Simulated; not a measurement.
In doubt: masses and optical values from hybrid runs of this build are listed as unsure (in some of the runs), which bears on the screening that GW takes from such a start.

Two G0W0 runs on AlP (honeycomb monolayer).

The cell holds 2 atoms: 1 Al and 1 P. Its edges and angles: a = 3.894 Å, b = 3.894 Å, c = 23.200 Å, α = 90.0°, β = 90.0°, γ = 120.0°. Vacuum lies along c.

```xyz
2
Lattice="3.8935 0.0000 0.0000 -1.9468 3.3719 0.0000 0.0000 0.0000 23.2000" Properties=species:S:1:pos:R:3
Al    0.0000    2.2479   11.5909
P     1.9468    1.1240   11.6091
```

The structure was relaxed with LDA. The runs that relaxed it are not among those shown.

The first (start LDA, 3×3×1 mesh, 274 empty bands, screening to 54 eV, PAW set soft_1 files; 4 threads of Arm Neoverse V2, shared host) gave, on its mesh: starting gap 2.39 eV, G0W0 gap 3.77 eV, mean of 1 + 4πα/V (set by the cell height) 2.28, 17 s.

Question: The second changes start from LDA to HSE06 and mesh from 3×3×1 to 6×6×1. What does it give?

It gave: starting gap 3.27 eV, G0W0 gap 4.64 eV, mean of 1 + 4πα/V (set by the cell height) 1.61, 2.4 min. The G0W0 gap moves by +0.87 eV, +0.88 eV from the start and −0.01 eV from the correction.

Limits: not at the basis limit; coarse mesh for a sheet.

[Paths, hosts, dates, memory and timing lines, banners, echoed tables and standing remarks are left out of the program output.]

[Logs are printed without paths, hosts, clocks, repeated set-up lines and the standing remarks that a program may print on its own settings, such as how far it seeks lower states.]

[Runs of the session that timed out or met a known fault of the program may be left out.]

[Cells called generated may have been cut or substituted from an entry of the Crystallography Open Database or the Materials Project.]

[Hosts, paths, dates, database ids (printed as entryN), source tags and the programs' standing remarks are cut or masked in the printed files.]
